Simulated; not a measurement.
# C on Sr(110): change of the work function, part 2 of 5

Aim: the work function of Sr(110) at several coverages of C (hollow site), and the dipole that each adsorbate carries.

Plane-wave DFT, PBE, built-in PAW.

So far, work function, upper face (eV): step 2 (the clean slab) 2.60.

In doubt: Bader basins on short bonds can need a finer grid, which would bear on Bader charges.

### 3. The covered slab, k-mesh 2×3×1, coverage 0.111 ML

System of this step: Sr45C (C/Sr(110)). The cell holds 46 atoms: 45 Sr and 1 C. Cell: a = 18.240 Å, b = 12.898 Å, c = 26.938 Å, α = 90.0°, β = 90.0°, γ = 90.0°. Vacuum lies along c.

The clean slab as it ended is repeated in the plane and the adsorbate is set on one face; the cell's size fixes the coverage, and the k-mesh shrinks with it to keep the sampling density about even. Adsorbate and upper layers relax, since the dipole depends on the height.

Input file input.yaml:

```yaml
crystal:
  lattice:
    - [18.24, 0.0, 0.0]
    - [0.0, 12.8976276888, 0.0]
    - [0.0, 0.0, 26.9382308581]
  atoms:
    - { symbol: Sr, position: [0.0, 0.0, 0.3340976639] }
    - { symbol: Sr, position: [0.1666666667, 0.1666666667, 0.4138952061] }
    - { symbol: Sr, position: [0.0, 0.0, 0.4914158287] }
    - { symbol: Sr, position: [0.1666666667, 0.1666666667, 0.5699964779] }
    - { symbol: Sr, position: [0.0, 0.0, 0.6473413547] }
    - { symbol: Sr, position: [0.0, 0.3333333333, 0.3340976639] }
    - { symbol: Sr, position: [0.1666666667, 0.5, 0.4138952061] }
    - { symbol: Sr, position: [0.0, 0.3333333333, 0.4914158287] }
    - { symbol: Sr, position: [0.1666666667, 0.5, 0.5699964779] }
    - { symbol: Sr, position: [0.0, 0.3333333333, 0.6473413547] }
    - { symbol: Sr, position: [0.0, 0.6666666667, 0.3340976639] }
    - { symbol: Sr, position: [0.1666666667, 0.8333333333, 0.4138952061] }
    - { symbol: Sr, position: [0.0, 0.6666666667, 0.4914158287] }
    - { symbol: Sr, position: [0.1666666667, 0.8333333333, 0.5699964779] }
    - { symbol: Sr, position: [0.0, 0.6666666667, 0.6473413547] }
    - { symbol: Sr, position: [0.3333333333, 0.0, 0.3340976639] }
    - { symbol: Sr, position: [0.5, 0.1666666667, 0.4138952061] }
    - { symbol: Sr, position: [0.3333333333, 0.0, 0.4914158287] }
    - { symbol: Sr, position: [0.5, 0.1666666667, 0.5699964779] }
    - { symbol: Sr, position: [0.3333333333, 0.0, 0.6473413547] }
    - { symbol: Sr, position: [0.3333333333, 0.3333333333, 0.3340976639] }
    - { symbol: Sr, position: [0.5, 0.5, 0.4138952061] }
    - { symbol: Sr, position: [0.3333333333, 0.3333333333, 0.4914158287] }
    - { symbol: Sr, position: [0.5, 0.5, 0.5699964779] }
    - { symbol: Sr, position: [0.3333333333, 0.3333333333, 0.6473413547] }
    - { symbol: Sr, position: [0.3333333333, 0.6666666667, 0.3340976639] }
    - { symbol: Sr, position: [0.5, 0.8333333333, 0.4138952061] }
    - { symbol: Sr, position: [0.3333333333, 0.6666666667, 0.4914158287] }
    - { symbol: Sr, position: [0.5, 0.8333333333, 0.5699964779] }
    - { symbol: Sr, position: [0.3333333333, 0.6666666667, 0.6473413547] }
    - { symbol: Sr, position: [0.6666666667, 0.0, 0.3340976639] }
    - { symbol: Sr, position: [0.8333333333, 0.1666666667, 0.4138952061] }
    - { symbol: Sr, position: [0.6666666667, 0.0, 0.4914158287] }
    - { symbol: Sr, position: [0.8333333333, 0.1666666667, 0.5699964779] }
    - { symbol: Sr, position: [0.6666666667, 0.0, 0.6473413547] }
    - { symbol: Sr, position: [0.6666666667, 0.3333333333, 0.3340976639] }
    - { symbol: Sr, position: [0.8333333333, 0.5, 0.4138952061] }
    - { symbol: Sr, position: [0.6666666667, 0.3333333333, 0.4914158287] }
    - { symbol: Sr, position: [0.8333333333, 0.5, 0.5699964779] }
    - { symbol: Sr, position: [0.6666666667, 0.3333333333, 0.6473413547] }
    - { symbol: Sr, position: [0.6666666667, 0.6666666667, 0.3340976639] }
    - { symbol: Sr, position: [0.8333333333, 0.8333333333, 0.4138952061] }
    - { symbol: Sr, position: [0.6666666667, 0.6666666667, 0.4914158287] }
    - { symbol: Sr, position: [0.8333333333, 0.8333333333, 0.5699964779] }
    - { symbol: Sr, position: [0.6666666667, 0.6666666667, 0.6473413547] }
    - { symbol: C, position: [0.1666666667, 0.1666666667, 0.6659023361] }
kpoints:
  mp_grid: { grid: [2, 3, 1] }
hamiltonian:
  xc: pbe
scf:
  occupations: { method: fermi_dirac, width: 0.1 }
  convergence: { dr2_threshold: 1.0e-08 }
efield:
  axis: 3
  dipole_correction: true
  ramp_position: 0.97
  ramp_width: 0.06
relax:
  f_tol: 0.02
  max_steps: 60
  constraints:
    - { sites: [0, 1, 5, 6, 10, 11, 15, 16, 20, 21, 25, 26, 30, 31, 35, 36, 40, 41] }
output:
  bader: true
  write_potential: true
  write_density: true
  volumetric_format: npy
```

Launch:

```
$ dft run input.yaml --threads 4 --pin off --max-ram 12288MiB --backend cpu --events-out ev --progress --plain --runs-dir out
```

Numbers of over 12 decimals in the logs are rounded to 6 here.

The log of the run:

```text
[...]
Crystal: 46 atoms, lattice volume = 6337.292 Å³
Basis set: ecut = 420 eV, 123981 PW (Γ), exchange–correlation on 250×180×384 points (8 copies of the dense FFT grid, shifted against one another)
Bands: 273, of which v1, the nominal top of the filled ones, is band 227 counted from 1 (226 counted from 0)
Symmetry: 4 space group operations
[...]
k-points: 4 of 6
[...]
SCF iter   1: F=—  HF=-159726.094979 eV  |F-HF|=—  |Δ(HF+E_count)|=         —  Δρ=2.51e-3  dr2=8.43e0  ethr=1.77e-3  p=-0.300 e·Å  D=-8.56e-3 V/Å  ΔV_dip=0.23 eV  dr2_dipole=2.10e-1  V_vac-E_F(+/−)=2.49/2.26 eV  ⟨swp⟩=21.8  Hψ=8192  notcnv=0
[...]
SCF iter  11: F=-159725.644134 eV  HF=-159725.644134 eV  |F-HF|=6.11e-10  |Δ(HF+E_count)|=   2.53e-9  Δρ=1.09e-7  dr2=1.48e-9  ethr=2.20e-12  p=-0.134 e·Å  D=-3.81e-3 V/Å  ΔV_dip=0.10 eV  dr2_dipole=6.05e-11  V_vac-E_F(+/−)=2.71/2.60 eV  ⟨swp⟩=15.5  Hψ=10962  notcnv=0
SCF 1 converged in 11 iterations: F = -159725.644134 eV  dr2 = 1.48e-9
[...]
relax step   1: F+E_penalty+E_count = -159725.64413438 eV  Δ(F+E_penalty+E_count) = +0.000e0 eV  max|allowed force component| = 8.880e-1 eV/Å  Δτ_max = 0.0000 Å  (11 SCF iters, accepted)
[...]
SCF iter   1: F=—  HF=-159726.252395 eV  |F-HF|=—  |Δ(HF+E_count)|=         —  Δρ=3.58e-3  dr2=3.68e0  ethr=6.45e-4  p=-0.134 e·Å  D=-3.81e-3 V/Å  ΔV_dip=0.10 eV  dr2_dipole=7.37e-2  V_vac-E_F(+/−)=2.71/2.61 eV  ⟨swp⟩=1.0  Hψ=4959  notcnv=0
[...]
eigensolver tolerance schedule calibrated: the retry pair's looser diagonalisation under-reported the residual by θ = 0.21 (0.30/decade); ethr = c·dr2/N_el runs at the constant in force after the calibration composes with the one it found (an armed cap, an earlier calibration), c = 1.1e-2
[...]
SCF iter   2: F=—  HF=-159726.058600 eV  |F-HF|=—  |Δ(HF+E_count)|=   1.94e-1  Δρ=1.21e-3  dr2=3.53e-1  ethr=8.96e-5  p=-0.104 e·Å  D=-2.97e-3 V/Å  ΔV_dip=0.08 eV  dr2_dipole=2.37e-2  V_vac-E_F(+/−)=2.68/2.60 eV  ⟨swp⟩=3.0  Hψ=2054  notcnv=0
[...]
SCF iter  10: F=-159726.086078 eV  HF=-159726.086078 eV  |F-HF|=4.66e-10  |Δ(HF+E_count)|=   1.30e-8  Δρ=1.23e-7  dr2=2.55e-9  ethr=1.00e-12  p=-0.088 e·Å  D=-2.50e-3 V/Å  ΔV_dip=0.07 eV  dr2_dipole=6.76e-12  V_vac-E_F(+/−)=2.67/2.60 eV  ⟨swp⟩=16.0  Hψ=12401  notcnv=0
SCF 2 converged in 10 iterations: F = -159726.086078 eV  dr2 = 2.55e-9
relax step   2: F+E_penalty+E_count = -159726.08607764 eV  Δ(F+E_penalty+E_count) = -4.419e-1 eV  max|allowed force component| = 4.959e-1 eV/Å  Δτ_max = 0.1948 Å  (10 SCF iters, accepted)
[...]
SCF iter   9: F=-159726.554453 eV  HF=-159726.554453 eV  |F-HF|=8.15e-10  |Δ(HF+E_count)|=   7.75e-8  Δρ=1.77e-7  dr2=5.71e-9  ethr=1.76e-12  p=-0.067 e·Å  D=-1.92e-3 V/Å  ΔV_dip=0.05 eV  dr2_dipole=5.16e-10  V_vac-E_F(+/−)=2.65/2.60 eV  ⟨swp⟩=16.8  Hψ=12137  notcnv=0
SCF 3 converged in 9 iterations: F = -159726.554453 eV  dr2 = 5.71e-9
relax step   3: F+E_penalty+E_count = -159726.55445279 eV  Δ(F+E_penalty+E_count) = -4.684e-1 eV  max|allowed force component| = 5.199e-1 eV/Å  Δτ_max = 0.1901 Å  (9 SCF iters, accepted)
[... from here on, the SCF cycles and remarks between the steps are left out ...]
relax step   4: F+E_penalty+E_count = -159727.04849246 eV  Δ(F+E_penalty+E_count) = -4.940e-1 eV  max|allowed force component| = 5.469e-1 eV/Å  Δτ_max = 0.1949 Å  (10 SCF iters, accepted)
relax step   5: F+E_penalty+E_count = -159727.56199524 eV  Δ(F+E_penalty+E_count) = -5.135e-1 eV  max|allowed force component| = 5.339e-1 eV/Å  Δτ_max = 0.2000 Å  (10 SCF iters, accepted)
relax step   6: F+E_penalty+E_count = -159728.01994185 eV  Δ(F+E_penalty+E_count) = -4.579e-1 eV  max|allowed force component| = 4.454e-1 eV/Å  Δτ_max = 0.1958 Å  (10 SCF iters, accepted)
relax step   7: F+E_penalty+E_count = -159728.30641023 eV  Δ(F+E_penalty+E_count) = -2.865e-1 eV  max|allowed force component| = 2.468e-1 eV/Å  Δτ_max = 0.1950 Å  (10 SCF iters, accepted)
relax step   8: F+E_penalty+E_count = -159728.35701136 eV  Δ(F+E_penalty+E_count) = -5.060e-2 eV  max|allowed force component| = 3.791e-1 eV/Å  Δτ_max = 0.1913 Å  (9 SCF iters, accepted)
relax step   9: F+E_penalty+E_count = -159728.42113870 eV  Δ(F+E_penalty+E_count) = -6.413e-2 eV  max|allowed force component| = 1.003e-1 eV/Å  Δτ_max = 0.2000 Å  (9 SCF iters, accepted)
relax step  10: F+E_penalty+E_count = -159728.42621039 eV  Δ(F+E_penalty+E_count) = -5.072e-3 eV  max|allowed force component| = 1.248e-2 eV/Å  Δτ_max = 0.0595 Å  (9 SCF iters, accepted)
SCF iter   1: F=—  HF=-159728.427827 eV  |F-HF|=—  |Δ(HF+E_count)|=         —  Δρ=1.17e-4  dr2=9.81e-3  ethr=1.41e-5  p=0.038 e·Å  D=1.08e-3 V/Å  ΔV_dip=-0.03 eV  dr2_dipole=3.05e-4  V_vac-E_F(+/−)=2.57/2.60 eV  ⟨swp⟩=14.2  Hψ=3868  notcnv=0
[...]
SCF iter   7: F=-159728.426808 eV  HF=-159728.426808 eV  |F-HF|=5.53e-10  |Δ(HF+E_count)|=   2.30e-9  Δρ=2.12e-7  dr2=7.47e-9  ethr=2.20e-12  p=0.037 e·Å  D=1.07e-3 V/Å  ΔV_dip=-0.03 eV  dr2_dipole=9.49e-11  V_vac-E_F(+/−)=2.57/2.60 eV  ⟨swp⟩=10.5  Hψ=10931  notcnv=0
SCF 11 converged in 7 iterations: F = -159728.426808 eV  dr2 = 7.47e-9
relax step  11: F+E_penalty+E_count = -159728.42680781 eV  Δ(F+E_penalty+E_count) = -5.974e-4 eV  max|allowed force component| = 5.882e-3 eV/Å  Δτ_max = 0.0330 Å  (7 SCF iters, accepted)
NSCF: frozen V_eff on 4 k-points
[...]
SCF converged after 7 iterations
Free energy (F): -159728.426808 eV
[...]
Internal energy: -159726.250048 eV  (E = F + TS)
E sigma→0 (E₀):  -159727.338428 eV
Entropy (-TS):   -2.176760 eV (-47.321 meV/atom)
Fermi energy:    0.491654 eV
Dipole field:    D = 0.001069 V/Å  (p = 0.037437 e·Å, saw-weighted, corrected)
Work function:   Φ+ = 2.5709 eV   Φ− = 2.5996 eV
[...]
--- Forces (eV/Å), atoms counted from 1 ---
  atom   1  Sr    -0.00690936    -0.00163398     0.03320921
  atom   2  Sr    -0.00000000     0.00000000    -0.24507129
  atom   3  Sr     0.00063530    -0.00076035     0.00080884
  atom   4  Sr    -0.00000000     0.00000000    -0.00446046
  atom   5  Sr     0.00197848     0.00588200     0.00092647
  atom   6  Sr    -0.00690936     0.00163398     0.03320921
  atom   7  Sr    -0.00000000    -0.00761120    -0.17793634
  atom   8  Sr     0.00063530     0.00076035     0.00080884
  atom   9  Sr    -0.00000000    -0.00105700    -0.00172010
  atom  10  Sr     0.00197848    -0.00588200     0.00092647
  atom  11  Sr    -0.00510134     0.00000000     0.03224794
  atom  12  Sr    -0.00000000     0.00761120    -0.17793634
  atom  13  Sr    -0.00090225     0.00000000    -0.00091843
  atom  14  Sr    -0.00000000     0.00105700    -0.00172010
  atom  15  Sr     0.00017257     0.00000000     0.00051500
  atom  16  Sr     0.00690936    -0.00163398     0.03320921
  atom  17  Sr     0.03168080     0.00000000     0.04027275
  atom  18  Sr    -0.00063530    -0.00076035     0.00080884
  atom  19  Sr    -0.00036200     0.00000000     0.00059677
  atom  20  Sr    -0.00197848     0.00588200     0.00092647
  atom  21  Sr     0.00690936     0.00163398     0.03320921
  atom  22  Sr     0.04743384    -0.00264141     0.02627926
  atom  23  Sr    -0.00063530     0.00076035     0.00080884
  atom  24  Sr    -0.00082945    -0.00049498     0.00042966
  atom  25  Sr    -0.00197848    -0.00588200     0.00092647
  atom  26  Sr     0.00510134     0.00000000     0.03224794
  atom  27  Sr     0.04743384     0.00264141     0.02627926
  atom  28  Sr     0.00090225     0.00000000    -0.00091843
  atom  29  Sr    -0.00082945     0.00049498     0.00042966
  atom  30  Sr    -0.00017257     0.00000000     0.00051500
  atom  31  Sr     0.00000000     0.00057574     0.07476613
  atom  32  Sr    -0.03168080     0.00000000     0.04027275
  atom  33  Sr    -0.00000000     0.00026884    -0.00088079
  atom  34  Sr     0.00036200     0.00000000     0.00059677
  atom  35  Sr    -0.00000000    -0.00051630    -0.00029049
  atom  36  Sr     0.00000000    -0.00057574     0.07476613
  atom  37  Sr    -0.04743384    -0.00264141     0.02627926
  atom  38  Sr    -0.00000000    -0.00026884    -0.00088079
  atom  39  Sr     0.00082945    -0.00049498     0.00042966
  atom  40  Sr    -0.00000000     0.00051630    -0.00029049
  atom  41  Sr     0.00000000     0.00000000     0.07064538
  atom  42  Sr    -0.04743384     0.00264141     0.02627926
  atom  43  Sr     0.00000000     0.00000000     0.00007337
  atom  44  Sr     0.00082945     0.00049498     0.00042966
  atom  45  Sr     0.00000000     0.00000000     0.00052578
  atom  46  C     -0.00000000     0.00000000    -0.00158785
  max |Σ_I F_I| component: 4.36e-5 eV/Å
--- Band table (eV) ---
  k-point 0: bands = [... 223 lower, 0.4098, 0.4249, 0.4252, 0.4333, 0.5211, 0.5512, 0.5598, 0.6307, ... 42 higher]
  k-point 1: bands = [... 223 lower, 0.3868, 0.4704, 0.4846, 0.4989, 0.5003, 0.5365, 0.5846, 0.6284, ... 42 higher]
  k-point 2: bands = [... 223 lower, 0.4995, 0.5074, 0.5104, 0.5269, 0.5396, 0.5483, 0.5535, 0.5830, ... 42 higher]
  k-point 3: bands = [... 223 lower, 0.3617, 0.4296, 0.4506, 0.4663, 0.5510, 0.5740, 0.5800, 0.5814, ... 42 higher]
--- Relaxed structure (11 steps of the walk, 11 accepted, 0 SCFs on fresh bases) ---
  F+E_penalty+E_count = -159728.42680781 eV   max|allowed force component| = 5.882e-3 eV/Å
  atoms:
    - { symbol: Sr, position: [1.666665959832375e-11, 1.666665959832375e-11, 0.334098] }
    - { symbol: Sr, position: [0.166667, 0.166667, 0.413895] }
    - { symbol: Sr, position: [-0.00203259, -0.00138478, 0.490470] }
    - { symbol: Sr, position: [0.166667, 0.166667, 0.557897] }
    - { symbol: Sr, position: [0.061912, 0.024423, 0.658142] }
    - { symbol: Sr, position: [1.666665959832375e-11, 0.333333, 0.334098] }
    - { symbol: Sr, position: [0.166667, 0.500000, 0.413895] }
    - { symbol: Sr, position: [-0.00203259, 0.334718, 0.490470] }
    - { symbol: Sr, position: [0.166667, 0.504337, 0.560155] }
    - { symbol: Sr, position: [0.061912, 0.308910, 0.658142] }
    - { symbol: Sr, position: [1.666665959832375e-11, 0.666667, 0.334098] }
    - { symbol: Sr, position: [0.166667, 0.833333, 0.413895] }
    - { symbol: Sr, position: [-0.00212255, 0.666667, 0.490116] }
    - { symbol: Sr, position: [0.166667, 0.828996, 0.560155] }
    - { symbol: Sr, position: [0.032218, 0.666667, 0.651512] }
    - { symbol: Sr, position: [0.333333, 1.666665959832375e-11, 0.334098] }
    - { symbol: Sr, position: [0.500000, 0.166667, 0.413895] }
    - { symbol: Sr, position: [0.335366, -0.00138478, 0.490470] }
    - { symbol: Sr, position: [0.488702, 0.166667, 0.577175] }
    - { symbol: Sr, position: [0.271421, 0.024423, 0.658142] }
    - { symbol: Sr, position: [0.333333, 0.333333, 0.334098] }
    - { symbol: Sr, position: [0.500000, 0.500000, 0.413895] }
    - { symbol: Sr, position: [0.335366, 0.334718, 0.490470] }
    - { symbol: Sr, position: [0.490408, 0.499856, 0.576375] }
    - { symbol: Sr, position: [0.271421, 0.308910, 0.658142] }
    - { symbol: Sr, position: [0.333333, 0.666667, 0.334098] }
    - { symbol: Sr, position: [0.500000, 0.833333, 0.413895] }
    - { symbol: Sr, position: [0.335456, 0.666667, 0.490116] }
    - { symbol: Sr, position: [0.490408, 0.833478, 0.576375] }
    - { symbol: Sr, position: [0.301115, 0.666667, 0.651512] }
    - { symbol: Sr, position: [0.666667, 1.666665959832375e-11, 0.334098] }
    - { symbol: Sr, position: [0.833333, 0.166667, 0.413895] }
    - { symbol: Sr, position: [0.666667, 0.000235333, 0.494965] }
    - { symbol: Sr, position: [0.844631, 0.166667, 0.577175] }
    - { symbol: Sr, position: [0.666667, 0.000290471, 0.647055] }
    - { symbol: Sr, position: [0.666667, 0.333333, 0.334098] }
    - { symbol: Sr, position: [0.833333, 0.500000, 0.413895] }
    - { symbol: Sr, position: [0.666667, 0.333098, 0.494965] }
    - { symbol: Sr, position: [0.842926, 0.499856, 0.576375] }
    - { symbol: Sr, position: [0.666667, 0.333043, 0.647055] }
    - { symbol: Sr, position: [0.666667, 0.666667, 0.334098] }
    - { symbol: Sr, position: [0.833333, 0.833333, 0.413895] }
    - { symbol: Sr, position: [0.666667, 0.666667, 0.494704] }
    - { symbol: Sr, position: [0.842926, 0.833478, 0.576375] }
    - { symbol: Sr, position: [0.666667, 0.666667, 0.647284] }
    - { symbol: C, position: [0.166667, 0.166667, 0.651573] }
--- Bader charges: 46 sites ---
  site symbol  charge [e]  shift [e]
     0     Sr     -0.2020     0.0000
     1     Sr      0.0965     0.0000
     2     Sr      0.0492     0.0000
     3     Sr      0.6314     0.0001
     4     Sr      0.5578     0.0000
     5     Sr     -0.2020     0.0000
     6     Sr      0.1293     0.0000
     7     Sr      0.0492     0.0000
     8     Sr     -0.1300     0.0000
     9     Sr      0.5578     0.0000
    10     Sr     -0.1955     0.0000
    11     Sr      0.1293     0.0000
    12     Sr      0.1648     0.0000
    13     Sr     -0.1300     0.0000
    14     Sr     -0.2261     0.0000
    15     Sr     -0.2020     0.0000
    16     Sr      0.1526     0.0000
    17     Sr      0.0492     0.0000
    18     Sr      0.0676     0.0000
    19     Sr      0.5578     0.0000
    20     Sr     -0.2020     0.0000
    21     Sr      0.1235     0.0000
    22     Sr      0.0492     0.0000
    23     Sr      0.0868     0.0000
    24     Sr      0.5579     0.0000
    25     Sr     -0.1955     0.0000
    26     Sr      0.1235     0.0000
    27     Sr      0.1648     0.0000
    28     Sr      0.0868     0.0000
    29     Sr     -0.2261     0.0000
    30     Sr     -0.1936     0.0000
    31     Sr      0.1527     0.0000
    32     Sr      0.2148     0.0000
    33     Sr      0.0676     0.0000
    34     Sr     -0.2852     0.0000
    35     Sr     -0.1936     0.0000
    36     Sr      0.1234     0.0000
    37     Sr      0.2149     0.0000
    38     Sr      0.0869     0.0000
    39     Sr     -0.2852     0.0000
    40     Sr     -0.1993     0.0000
    41     Sr      0.1235     0.0000
    42     Sr      0.2029     0.0000
    43     Sr      0.0869     0.0000
    44     Sr     -0.2506     0.0000
    45      C     -2.3404     0.0001
  estimated error of the sums over rays = 5.7e-4 e
```

The job ended after 71 min (4 threads of Arm Neoverse V1, shared host; peak memory 9.9 GiB).

Relaxation path:

```csv
step,energy less that of the first step (eV),largest force component (eV/Å)
1,0.0000,0.8880
2,-0.4419,0.4959
3,-0.9103,0.5199
4,-1.4044,0.5469
5,-1.9179,0.5339
6,-2.3758,0.4454
7,-2.6623,0.2468
8,-2.7129,0.3791
9,-2.7770,0.1003
10,-2.7821,0.0125
11,-2.7827,0.0059
```

The run keeps the 4 symmetry operations that it works with, so distortions that break them were not tested.

The atoms that moved most (Å):

```csv
atom,dx,dy,dz,length
Sr10,1.129,-0.315,0.291,1.208
Sr5,1.129,0.315,0.291,1.208
Sr25,-1.129,-0.315,0.291,1.208
Sr20,-1.129,0.315,0.291,1.208
Sr30,-0.588,0.000,0.112,0.598
Sr15,0.588,0.000,0.112,0.598
C46,0.000,0.000,-0.386,0.386
Sr4,0.000,0.000,-0.326,0.326
```

Numbers from this step:

- energy at zero smearing: -159727.3384 eV
- work function, upper face: 2.571 eV
- work function, lower face: 2.600 eV
- dipole along the normal: 0.03744 e·Å
- step between the vacuum levels: -0.02879 eV

Running mean over 2.15 Å of the planar mean; the ramp of the sawtooth is left out. Table of electron's electrostatic potential energy less the Fermi level by z:

```csv
z (Å),electron's electrostatic potential energy less the Fermi level (eV)
4,2.60
5,2.57
6,2.45
7,1.83
8,-1.40
9,-3.92
10,-4.06
11,-3.94
12,-4.11
13,-4.01
14,-4.09
15,-3.81
16,-3.67
17,-4.01
18,-3.40
19,0.445
20,2.19
21,2.50
22,2.56
23,2.57
```

The relaxation took 11 steps and lowered the energy by 2.8 eV; the largest force on the free atoms ends at 0.0059 eV/Å.

The covered face has 2.57 eV, -0.03 eV against the clean one; the bare back face has moved by +0.00 eV, a measure of how thin the slab is. The added atoms end 0.2 Å under the highest substrate atom on average, so this is no overlayer any more.

(Part 2 of 5 ends here.)

[Logs are printed without paths, hosts, clocks, repeated set-up lines and the standing remarks that a program may print on its own settings, such as how far it seeks lower states.]

[Hosts, paths, dates, database ids (printed as entryN), source tags and the programs' standing remarks are cut or masked in the printed files.]

[Maps of the electrostatic potential energy from the program leave out the sawtooth potential of an applied field or a dipole correction, so their vacuum need not be flat; planar profiles and work functions include it.]
